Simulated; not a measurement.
## 2H-TaSSe bilayer (AA) in a perpendicular field

Aim: how the 2H-TaSSe bilayer (AA) screens a field along its normal, and what the field does to its bands. A positive field points along +c.

Main program and level: unnamed code; plane-wave DFT, PBE-D3(BJ), built-in PAW.

Report form: the programs' logs are mostly left out.

### 1. Set-up

The cell holds 6 atoms: 2 Se, 2 Ta and 2 S. Cell: a = 3.405 Å, b = 3.405 Å, c = 51.599 Å, α = 90.0°, β = 90.0°, γ = 120.0°. Regions: layer 1: 2H-TaSSe, 3 atoms (1 Se, 1 Ta and 1 S); layer 2: 2H-TaSSe, 3 atoms (1 Se, 1 Ta and 1 S). Vacuum lies along c.

### 2. Relaxation

The starting cell is a guess, so the in-plane lattice and the atoms are relaxed first, with the slab cut off from its images along the normal.

Contents of input.yaml:

```yaml
crystal:
  lattice:
    - [3.405, 0.0, 0.0]
    - [-1.7025, 2.9488164999, 0.0]
    - [0.0, 0.0, 51.5990768281]
  atoms:
    - { symbol: Se, position: [0.3333333333, 0.6666666667, 0.4002009584] }
    - { symbol: Ta, position: [0.0, 0.0, 0.4374685429], spin: 1.0 }
    - { symbol: S, position: [0.3333333333, 0.6666666667, 0.4704452077] }
    - { symbol: Se, position: [0.3333333333, 0.6666666667, 0.5295547923] }
    - { symbol: Ta, position: [0.0, 0.0, 0.5668223769], spin: 1.0 }
    - { symbol: S, position: [0.3333333333, 0.6666666667, 0.5997990416] }
  periodic: [true, true, false]
magnetization:
  spin_polarized: true
kpoints:
  mp_grid: { grid: [12, 12, 1] }
hamiltonian:
  xc: pbe
  dispersion: d3bj
scf:
  occupations: { method: fermi_dirac, width: 0.05 }
  convergence: { dr2_threshold: 1.0e-09 }
relax:
  f_tol: 0.004
  max_steps: 90
  cell: {}
output:
  write_potential: true
  write_density: true
  volumetric_format: npy
```

Started as:

```
dft run input.yaml --threads 4 --pin off --max-ram 6144MiB --backend cpu --events-out ev --progress --plain --runs-dir out
```

Elapsed: 3.5 min, on 4 threads of Intel Xeon Platinum 8259CL at 2.50GHz (Skylake/Cascade Lake), shared host; peak memory 1.5 GiB; 13 min of CPU time.

Step by step:

| step | energy less that of the first step (eV) | largest force component (eV/Å) | volume (Å³) |
| --- | --- | --- | --- |
| 1 | 0.0000 | 2.8255 | 518.09 |
| 2 | -1.1651 | 0.5618 | 511.61 |
| 3 | -1.1809 | 0.1919 | 505.90 |
| 4 | -1.1829 | 0.0617 | 506.42 |
| 5 | -1.1842 | 0.0098 | 507.47 |
| 6 | -1.1842 | 0.0012 | 507.32 |
| 7* | -1.1839 | 0.0013 | 507.32 |

Relaxation steps marked * repeat the geometry before them on a plane-wave basis chosen anew for their cell, so energy and pressure can jump there.

Forces are held to the 6 operations that the run works with; a distortion that breaks them can't arise in this run.

```
cell as run  before  after  change
      a (Å)   3.405  3.369  -1.0 %
      b (Å)   3.405  3.369  -1.0 %
```

The atoms that moved most (Å, along periodic axes as changes of fractional coordinates times the final cell, across vacuum about the mean position):

| atom | dx | dy | dz | length |
| --- | --- | --- | --- | --- |
| Se1 | 0.000 | 0.000 | 0.201 | 0.201 |
| S6 | 0.000 | 0.000 | -0.197 | 0.197 |
| Se4 | 0.000 | 0.000 | 0.183 | 0.183 |
| S3 | 0.000 | 0.000 | -0.182 | 0.182 |
| Ta5 | 0.000 | 0.000 | -0.016 | 0.016 |
| Ta2 | 0.000 | 0.000 | 0.011 | 0.011 |

The relaxed structure:

```xyz
6
Lattice="3.3694 0.0000 0.0000 -1.6847 2.9180 0.0000 0.0000 0.0000 51.5991" Properties=species:S:1:pos:R:3
Se    0.0000    1.9453   20.8507
Ta    0.0000    0.0000   22.5842
S     0.0000    1.9453   24.0926
Se    0.0000    1.9453   27.5077
Ta    0.0000    0.0000   29.2318
S     0.0000    1.9453   30.7516
```

Numbers from this step:

```yaml
energy_at_zero_smearing: -32614.4386 eV
```

The lattice constant a goes from 3.405 to 3.369 Å.

### 3. Atoms held, field 0

A sawtooth potential applies the field, turning back in the middle of the vacuum. With the dipole correction the typed value is the field outside the slab. The induced dipole is small, so the SCF threshold is tight.

The cell differs from the one that the last finished run ended in (c 51.599 → 27.901 Å).

Contents of input.yaml:

```yaml
crystal:
  lattice:
    - [3.3694173118, 0.0, 0.0]
    - [-1.6847086559, 2.918000988, 0.0]
    - [0.0, 0.0, 27.9009392857]
  atoms:
    - { symbol: Se, position: [0.3333333333, 0.6666666667, 0.3225697855] }
    - { symbol: Ta, position: [0.0, 0.0, 0.3847013083] }
    - { symbol: S, position: [0.3333333333, 0.6666666667, 0.4387621459] }
    - { symbol: Se, position: [0.3333333333, 0.6666666667, 0.5611643682] }
    - { symbol: Ta, position: [0.0, 0.0, 0.6229558158] }
    - { symbol: S, position: [0.3333333333, 0.6666666667, 0.6774302145] }
kpoints:
  mp_grid: { grid: [18, 18, 1] }
  band_path:
    path: [[0, 0, 0], [0.5, 0, 0], [0.33333333, 0.33333333, 0], [0, 0, 0]]
    npoints: 16
hamiltonian:
  xc: pbe
  dispersion: d3bj
scf:
  occupations: { method: fermi_dirac, width: 0.02585 }
  convergence: { dr2_threshold: 1.0e-10 }
efield:
  axis: 3
  dipole_correction: true
  ramp_position: 0.97
  ramp_width: 0.06
  amplitude: 0
output:
  dos: { projected: true, e_range: [-6, 5] }
  bader: true
  write_potential: true
  write_density: true
  volumetric_format: npy
  elf: true
```

Wall time 39 s (4 threads); peak memory 1 GiB.

Numbers from this step:

- energy at zero smearing: -32614.4409 eV
- work function, upper face: 5.736 eV
- work function, lower face: 5.472 eV
- dipole along the normal: -0.01436 e·Å
- step between the vacuum levels: 0.2643 eV

Running mean over a fixed 2.8 Å (it still follows the layers) of the planar mean; the ramp of the sawtooth is left out. Electron's electrostatic potential energy less the Fermi level against z:

```csv
z (Å),electron's electrostatic potential energy less the Fermi level (eV)
4,5.47
5,5.47
6,5.42
7,4.49
8,1.21
9,-3.02
10,-8.20
11,-9.24
12,-6.37
13,-0.463
14,1.99
15,-0.174
16,-5.42
17,-8.65
18,-9.16
19,-3.71
20,1.41
21,5.19
22,5.71
23,5.73
24,5.74
```

The density of states has structure finer than the step of the table below, so its rows give means over 0.2 eV, whole bins alone (the curve runs from -6 to 1.99 eV). Peaks (eV: height): -3.99: 13.8, -3.71: 9.28, -3.63: 10.1, -2.91: 12.3, -2.77: 11.1, -1.34: 11.5, -1.20: 9.97.

Density of states against energy, zero at the Fermi level; means over each step:

energy (eV), density of states (states/eV a cell) and a bar:
```
     -5.8        0.9 ###
     -5.6        2.5 ########
     -5.4        3.1 ##########
     -5.2        4.2 ##############
     -5.0        5.4 ##################
     -4.8        3.9 #############
     -4.6        4.4 ###############
     -4.4        4.8 ################
     -4.2        3.3 ###########
     -4.0        8.4 ############################
     -3.8        3.8 #############
     -3.6        6.7 ######################
     -3.4        1.9 ######
     -3.2        3.1 ##########
     -3.0        6.7 ######################
     -2.8        9.0 ##############################
     -2.6        4.8 ################
     -2.4        5.4 ##################
     -2.2        2.6 #########
     -2.0        3.6 ############
     -1.8        5.3 ##################
     -1.6        4.4 ###############
     -1.4        6.8 #######################
     -1.2        8.2 ###########################
     -1.0        4.4 ###############
     -0.8        2.2 #######
     -0.6        0.0 
     -0.4        1.8 ######
     -0.2        5.0 #################
      0.0        5.6 ###################
      0.2        3.2 ###########
      0.4        2.2 #######
      0.6        1.5 #####
      0.8        0.4 #
      1.0        0.3 #
      1.2        0.2 #
      1.4        0.0
```

Projected DOS per atom over height of the atomic layer and energy from the Fermi level. Layers: Se Ta S Se Ta S from below.

Values in states/eV, 22 rows by 6 columns, each cell a mean:
```
0.00 0.00 0.00 0.00 0.00 0.00
0.00 0.00 0.00 0.00 0.00 0.00
0.01 0.09 0.04 0.02 0.08 0.01
0.03 0.25 0.08 0.04 0.26 0.07
0.11 0.85 0.16 0.12 0.89 0.17
0.27 1.85 0.39 0.30 1.87 0.37
0.11 0.80 0.20 0.12 0.85 0.23
0.39 0.16 0.15 0.35 0.08 0.20
1.71 0.83 0.70 1.59 0.61 0.69
1.49 0.58 0.69 1.58 0.73 0.81
1.43 0.44 0.83 1.14 0.41 0.89
0.55 0.30 0.39 0.55 0.54 0.70
0.63 0.90 1.15 0.66 0.83 1.05
1.04 1.07 1.76 1.03 1.00 1.77
0.46 0.34 0.57 0.39 0.32 0.48
0.74 0.64 0.86 0.77 0.79 1.19
0.93 0.80 1.25 0.87 0.74 1.19
0.84 0.61 0.97 0.95 0.55 0.61
0.62 0.67 0.64 0.64 0.80 0.82
0.52 0.85 1.14 0.66 0.79 0.91
0.38 0.47 0.64 0.44 0.44 0.51
0.13 0.15 0.20 0.13 0.11 0.13
```
Columns: height of the atomic layer (Å) from 9 to 18.9 (not evenly spaced); rows upwards: energy from the Fermi level (eV) from -5.96 to 1.96.

The electronic bands at the labelled points (eV, zero at the Fermi level):

```csv
point,band 31,band 32,band 33,band 34,band 35,band 36,band 37,band 38
Γ,-0.87,-0.87,-0.83,-0.83,0.69,1.20,3.23,3.23
halfway,-1.65,-1.28,-1.23,-1.07,-0.10,0.03,2.58,2.93
M,-1.94,-1.35,-0.99,-0.93,-0.42,-0.22,3.44,3.46
halfway,-2.42,-2.33,-1.91,-1.36,0.13,0.24,3.00,3.03
K,-2.90,-2.76,-2.08,-1.51,0.60,0.66,2.29,2.31
halfway,-1.81,-1.77,-1.27,-0.87,-0.08,0.00,2.36,2.67
Γ,-0.87,-0.87,-0.83,-0.83,0.69,1.20,3.23,3.23
```

Electrostatic potential energy in the ca plane at fractional y = 0.667, with atoms of Se and S within 0.2 Å of it. With pseudopotentials it is smooth inside the atoms' cores, unlike the true potential.

Values in eV, 5 rows by 16 columns, each cell a mean:
```
  7   7   7   7   6   5  -1 -12   0   5   7   6   4  -6 -10   3
  7   7   7   7   6  -2  -1  -6  -1   2   6   4  -3  -3  -5  -1
  7   7   7   7   1 -13 -10   1 -20 -19   5  -6 -13  -4  -2 -27
  7   7   7   7   0 -10 -11   2 -24 -23   5  -7  -9  -6  -3 -30
  7   7   7   7   5  -9  -4  -3  -7  -4   6   1 -10  -2  -3 -10
```
Columns run along c (16.0 Å, from fractional 0.13 to 0.70 of the cell; values clipped at the 3rd and 97th percentile), rows up along a (3.4 Å). Atoms in or near the plane, at fractional coordinates: Se at (0.32, 0.33), S at (0.44, 0.33), Se at (0.56, 0.33), S at (0.68, 0.33).

ELF in the ca plane at fractional y = 0.667, with atoms of Se and S within 0.2 Å of it. It is the smooth field of the valence electrons, not physical close to the nuclei.

Ten even steps from '0' (0.00) to '9' (0.92), each cell a mean:
```
00000000000000000123432122123321000123332122
00000000000000000011221122112110000011221123
00000000000000012456664211246653100355664211
00000000000000247888887312588888402688887521
00000000000002479996577523786699613897567632
00000000000012589984257523761189714896236632
00000000000002579985367523773389713896357632
00000000000001368998787423688899502798777622
00000000000000125677775212368876201577776321
```
Columns run along c (16.0 Å, from fractional 0.07 to 0.64 of the cell), rows up along a (3.4 Å). Atoms in or near the plane, at fractional coordinates: Se at (0.32, 0.33), S at (0.44, 0.33), Se at (0.56, 0.33).

Valence density in the ca plane at fractional y = 0.667, with atoms of Se and S within 0.2 Å of it. It is the smooth field of the valence electrons, not physical close to the nuclei.

Ten steps, logarithmic in the rise over the least value, from '0' (0 e/Å³) to '9' (31 e/Å³), each cell a mean:
```
00000000000000000000111122111000000000111122
00000000000000000000011122110000000000001122
00000000000000000001111111111100000001111111
00000000000000000122321111122221000012322111
00000000000000000136742111233332000125753111
00000000000000000259962111232232100147984211
00000000000000000248862111232232100137973211
00000000000000000124432111123321000123432111
00000000000000000011211111112110000011221111
```
Columns run along c (16.0 Å, from fractional 0.07 to 0.64 of the cell), rows up along a (3.4 Å). Atoms in or near the plane, at fractional coordinates: Se at (0.32, 0.33), S at (0.44, 0.33), Se at (0.56, 0.33).

The work function of the upper face is 5.74 eV.

### 4. Atoms held, field 0.05 V/Å

Changes to input.yaml since step 3:

```diff
@@ -28,6 +28,4 @@
   ramp_width: 0.06
-  amplitude: 0
+  amplitude: 0.05
 output:
-  dos: { projected: true, e_range: [-6, 5] }
-  bader: true
   write_potential: true
@@ -35,2 +33 @@
   volumetric_format: npy
-  elf: true
```

Elapsed: 19 s, on 4 threads; peak memory 0.95 GiB; 73 s of CPU time.

The dipole is 0.0181 e·Å, 0.0325 e·Å from its value without field.

### 5. Single point, field -0.05 V/Å

Changes to input.yaml since step 4:

```diff
@@ -28,3 +28,3 @@
   ramp_width: 0.06
-  amplitude: 0.05
+  amplitude: -0.05
 output:
```

Elapsed: 18 s, on 4 threads; peak memory 0.96 GiB; 70 s of CPU time.

The dipole is -0.0468 e·Å, -0.0325 e·Å from its value without field.

### 6. Single point, field 0.1 V/Å

Changes to input.yaml since step 5:

```diff
@@ -28,3 +28,3 @@
   ramp_width: 0.06
-  amplitude: -0.05
+  amplitude: 0.1
 output:
```

Run time: 19 s. Hardware: 4 threads; peak memory 0.96 GiB.

The dipole is 0.0506 e·Å, 0.0650 e·Å from its value without field.

### 7. Single point, field 0.2 V/Å

Changes to input.yaml since step 6:

```diff
@@ -28,3 +28,3 @@
   ramp_width: 0.06
-  amplitude: 0.1
+  amplitude: 0.2
 output:
```

The job ended after 18 s (4 threads; peak memory 0.96 GiB; 70 s of CPU time).

The dipole is 0.116 e·Å, 0.130 e·Å from its value without field.

### 8. Single point, field 0.3 V/Å

Changes to input.yaml since step 7:

```diff
@@ -28,4 +28,6 @@
   ramp_width: 0.06
-  amplitude: 0.2
+  amplitude: 0.3
 output:
+  dos: { projected: true, e_range: [-6, 5] }
+  bader: true
   write_potential: true
@@ -33 +35,2 @@
   volumetric_format: npy
+  elf: true
```

Elapsed: 43 s, on 4 threads; peak memory 0.97 GiB.

The dipole is 0.181 e·Å, 0.195 e·Å from its value without field.

### 9. Response, atoms held

This step: plane-wave DFT, PBE-D3(BJ), built-in PAW; response to a field along the normal, atoms held.

The dipoles give the slope, and the difference of two potentials shows where the field is screened.

Numbers from this step:

- equivalent conductor thickness p/(ε₀AE): 11.96 Å
- distance between the outer atoms: 9.901 Å

Table of dipole of the cell by applied field:

```csv
applied field (V/Å),dipole of the cell (e·Å)
-0.050,-0.0468
0.000,-0.0144
0.050,0.0181
0.100,0.0506
0.200,0.116
0.300,0.181
```

Local field over the applied field, running mean. From the potentials at -0.05 and 0.05 V/Å; running mean over 2.5 Å. The local field over applied field by z:

z (Å), local field over applied field and a bar from the least value:
```
      4.5      0.999 ##############################
      5.0      0.996 ##############################
      5.5      0.987 ##############################
      6.0      0.964 #############################
      6.5      0.907 ###########################
      7.0      0.795 ########################
      7.5      0.636 ###################
      8.0      0.460 ##############
      8.5      0.285 #########
      9.0      0.147 #####
      9.5      0.076 ###
     10.0      0.038 #
     10.5      0.020 #
     11.0      0.019 #
     11.5      0.012 #
     12.0     -0.005 
     12.5     -0.004 
     13.0      0.001 
     13.5      0.000 
     14.0     -0.001 
     14.5     -0.002 
     15.0     -0.004 
     15.5     -0.010 
     16.0     -0.010 
     16.5      0.004 
     17.0      0.012 #
     17.5      0.019 #
     18.0      0.044 ##
     18.5      0.099 ###
     19.0      0.203 ######
     19.5      0.361 ###########
     20.0      0.542 ################
     20.5      0.717 ######################
     21.0      0.861 ##########################
     21.5      0.945 ############################
     22.0      0.981 #############################
     22.5      0.994 ##############################
     23.0      0.998 ##############################
     23.5      0.999 ##############################
```

The induced electron density oscillates, so the rows of the table below give means over windows of 1 Å about each position, cut where the curve ends. Its maxima inside the range that stand out by 2 % of the span (Å: e/Å³ per V/Å): 8.0: 0.00356, 10.8: 0.00163, 12.4: 2.4e-4, 14.7: 2.1e-4, 16.3: 2.5e-4, 17.9: 9.8e-4. Its minima: 10.2: -0.00123, 11.3: -2.3e-4, 13.1: -1.9e-4, 15.5: -2.1e-4, 17.3: -0.00104, 19.8: -0.00376.

Electrons, planar mean, per unit field. The induced electron density by z; means over each step:

z (Å), induced electron density (e/Å³ per V/Å) and a bar from the least value:
```
        5    0.00002 ###############
        6    0.00020 ################
        7    0.00132 ######################
        8    0.00297 ##############################
        9    0.00101 ####################
       10   -0.00050 #############
       11    0.00058 ##################
       12   -0.00002 ###############
       13   -0.00009 ###############
       14    0.00004 ################
       15    0.00005 ################
       16    0.00006 ################
       17   -0.00047 #############
       18    0.00022 ################
       19   -0.00131 #########
       20   -0.00312 
       21   -0.00084 ###########
       22   -0.00010 ###############
       23   -0.00001 ###############
```

By hand: between -0.05 and 0.05 V/Å the dipole changes by 0.06497 e·Å, a slope of 0.6497 e·Å²/V. A perfect conductor of thickness t has p = ε₀AEt, so t = 180.95 × 0.6497 / 9.832 = 11.96 Å (e/ε₀ = 180.95 V·Å, A in Å²).

The induced dipole is that of a conductor 11.96 Å thick.

### 10. Varying the input

This step: plane-wave DFT, PBE-D3(BJ), built-in PAW.

A run with a changed input: it repeats the earlier run at 0.05 V/Å with scf.algorithm to density_mixing and scf.mixing.preconditioner to ldos.

Changes to input.yaml since step 8:

```diff
@@ -23,2 +23,4 @@
   convergence: { dr2_threshold: 1.0e-10 }
+  algorithm: density_mixing
+  mixing: { preconditioner: ldos }
 efield:
@@ -28,6 +30,4 @@
   ramp_width: 0.06
-  amplitude: 0.3
+  amplitude: 0.05
 output:
-  dos: { projected: true, e_range: [-6, 5] }
-  bader: true
   write_potential: true
@@ -35,2 +35 @@
   volumetric_format: npy
-  elf: true
```

The job ended after 20 s (4 threads; peak memory 0.97 GiB).

Numbers from this step:

```
energy at zero smearing : -32614.4410 eV
dipole along the normal : 0.01812 e·Å
```

Electronic bands along the path, in eV, zero at the Fermi level:

| point | band 31 | band 32 | band 33 | band 34 | band 35 | band 36 | band 37 | band 38 |
| --- | --- | --- | --- | --- | --- | --- | --- | --- |
| Γ | -0.87 | -0.87 | -0.84 | -0.84 | 0.69 | 1.20 | 3.23 | 3.23 |
| halfway | -1.65 | -1.28 | -1.23 | -1.07 | -0.10 | 0.03 | 2.58 | 2.92 |
| M | -1.94 | -1.35 | -0.99 | -0.93 | -0.42 | -0.22 | 3.44 | 3.46 |
| halfway | -2.43 | -2.33 | -1.91 | -1.36 | 0.13 | 0.24 | 3.00 | 3.03 |
| K | -2.90 | -2.76 | -2.08 | -1.51 | 0.60 | 0.66 | 2.29 | 2.31 |
| halfway | -1.81 | -1.77 | -1.27 | -0.87 | -0.08 | 0.00 | 2.36 | 2.67 |
| Γ | -0.87 | -0.87 | -0.84 | -0.84 | 0.69 | 1.20 | 3.23 | 3.23 |

```
                     quantity  this run  earlier run  difference
dipole along the normal (e·Å)   0.01812      0.01812           0
```

The dipole moves by under 0.5 % or 5e-5 e·Å.

Of the bands kept, 2 cross the Fermi level on this path.

### 11. A changed input: efield.ramp_width = 0.04

Another changed input: it repeats the earlier run at 0.05 V/Å with efield.ramp_width from 0.06 to 0.04.

Changes to input.yaml since step 10:

```diff
@@ -23,4 +23,2 @@
   convergence: { dr2_threshold: 1.0e-10 }
-  algorithm: density_mixing
-  mixing: { preconditioner: ldos }
 efield:
@@ -29,3 +27,3 @@
   ramp_position: 0.97
-  ramp_width: 0.06
+  ramp_width: 0.04
   amplitude: 0.05
```

Wall time 19 s (4 threads); peak memory 0.96 GiB; 73 s of CPU time.

The electronic bands at the labelled points (eV, zero at the Fermi level):

(Unchanged from step 10.)

```csv
quantity,this run,earlier run,difference
dipole along the normal (e·Å),0.01812,0.01812,1.2e-6
```

The dipole moves by under 0.5 % or 5e-5 e·Å.

Of the bands kept, 2 cross the Fermi level on this path.

### 12. What came out

| Item | Value |
| --- | --- |
| gap without field | none |
| work function, upper face | 5.74 eV |
| step between the vacuum levels | 0.264 eV |
| equivalent conductor thickness, atoms held | 12.0 Å |

The induced dipole equals that of a perfect conductor 11.96 Å thick, while the outer atoms lie 9.90 Å apart. The two faces differ: the vacuum level above lies 0.26 eV higher than the one below. There is no gap over 0.03 eV, with or without the field. The first relaxation ran with spin and lost its moment, and the later runs have none; other magnetic states were not tried. Spin-orbit coupling is left out, which matters for the bands of elements this heavy.

[Logs are printed without paths, hosts, clocks, repeated set-up lines and the standing remarks that a program may print on its own settings, such as how far it seeks lower states.]

[Hosts, paths, dates, database ids (printed as entryN), source tags and the programs' standing remarks are cut or masked in the printed files.]

[Maps of the electrostatic potential energy from the program leave out the sawtooth potential of an applied field or a dipole correction, so their vacuum need not be flat; planar profiles and work functions include it.]

[The density of states shown here was stored with 400 of the rows of the run's finer table, so its peaks can read low, often by over a quarter, or be missed, and its means over a window can be off by a tenth or more.]
